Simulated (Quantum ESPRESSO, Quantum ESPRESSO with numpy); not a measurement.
Entries from a set of simulations; values are calculated unless marked as measured.

**What limits the mobility in SnCl2 (invented, CdI2 type)**

The structure is trigonal, space group P-3m1 (No. 164). The conventional cell has a = 4.172 Å, b = 4.172 Å, c = 6.155 Å, α = 90.00°, β = 90.00°, γ = 120.00°. Nearest to Sn lie 6 Cl at 2.84 Å. Nearest to Cl lie 3 Sn at 2.84 Å. Farther neighbours and most contacts between anions are not listed.

```
Sn Cl
1.0
     4.17222    0.00000    0.00000
    -2.08611    3.61325    0.00000
     0.00000    0.00000    6.15484
Sn Cl
1 2
Direct
  0.00000 0.00000 0.00000
  0.33333 0.66667 0.24526
  0.66667 0.33333 0.75474
```

```yaml
method: DFT PBEsol, scalar-relativistic, plane waves, PseudoDojo norm-conserving pseudopotentials
program: Quantum ESPRESSO 7.5 and Quantum ESPRESSO with numpy post-processing
settings_of_one_run: cutoff 72 Ry, 9×9×4 k-mesh, fixed occupations, acoustic sum rule “simple”, q direction (0, 0, 1)
notes: The structure was built from a prototype and need not be the compound’s stable phase. The continuum model cannot tell whether a carrier traps itself on a few atoms, as holes do in many halides and oxides. These are closed-form models on parabolic, isotropic bands, good for trends. They leave out intervalley, optical deformation and piezoelectric scattering, so where polar coupling is weak the mobilities can be several times too high, for holes up to ten times. Semilocal functionals usually give gaps that are too small, and light masses that are too light along with them. Spin–orbit coupling is left out, which can shift and split bands of the heavier elements. The structure was built on a prototype and is not known to exist; its stability against other structures was not tested.
electron_polaron: α = 3.81, binding 108 meV, Hellwarth mobility (polar modes) 8.61 cm²/Vs at 300 K
hole_polaron: α = 5.19, binding 152 meV, Hellwarth mobility (polar modes) 1.98 cm²/Vs at 300 K
electron_hydrogenic_level: 5.76 meV, effective-mass donor or acceptor, conductivity mass and static constant
electron_bohr_radius: 35.5 Å
hole_hydrogenic_level: 12.8 meV, effective-mass donor or acceptor, conductivity mass and static constant
hole_bohr_radius: 16 Å
wannier_exciton_binding: 278, 3.97 meV, with eps_inf and with eps_static
```

Both carriers couple with intermediate strength, and form large polarons of raised mass. No relaxation-time mobility is given for the electron: its polar coupling is too strong for a scattering picture.

Measured cost of this study's runs, whether or not they are used above (PBEsol, SnCl2, 3 atoms, cutoff 72 Ry), on shared hosts:

| program | run | k-mesh | dense mesh | hardware | runs | wall time |
| --- | --- | --- | --- | --- | --- | --- |
| Quantum ESPRESSO's pw.x | SCF | 6×6×4 | – | 4 MPI ranks of Arm Neoverse V1 | 1 | 9.9 s |
| Quantum ESPRESSO's pw.x | cell relaxation | 9×9×4 | – | 4 MPI ranks of Arm Neoverse V1 | 1 | 7.1 min |
| Quantum ESPRESSO's pw.x | SCF | 9×9×4 | – | 4 MPI ranks of Arm Neoverse V1 | 1 | 27 s |
| Quantum ESPRESSO's pw.x | states at fixed density | 18×18×10 | 18×18×10 | 4 MPI ranks of Arm Neoverse V1 | 1 | 2.6 min |
| Quantum ESPRESSO's pw.x | bands at fixed density | – | – | 4 MPI ranks of Arm Neoverse V1 | 8 | 2.3 to 48 s each |
| Quantum ESPRESSO's pw.x | relaxation of atoms | 6×6×4 | – | 4 MPI ranks of Arm Neoverse V1 | 6 | 76 s to 2.7 min each |
| Quantum ESPRESSO's ph.x | phonons by linear response | 9×9×4 | – | 4 MPI ranks of Arm Neoverse V1 | 1 | 12 min |
| Quantum ESPRESSO's dynmat.x | zone-centre modes, IR and Raman | 9×9×4 | – | 1 thread of Arm Neoverse V1 | 3 | 0.45 to 0.46 s each |

Each time is that of one step. Some steps read the files of earlier runs, which need not all be listed here.

[Launcher and loader lines and one remark on files are left out of these logs.]

[Logs are printed without paths, hosts, clocks, repeated set-up lines and the standing remarks that a program may print on its own settings, such as how far it seeks lower states.]

[Hosts, paths, dates, database ids (printed as entryN), source tags and the programs' standing remarks are cut or masked in the printed files.]
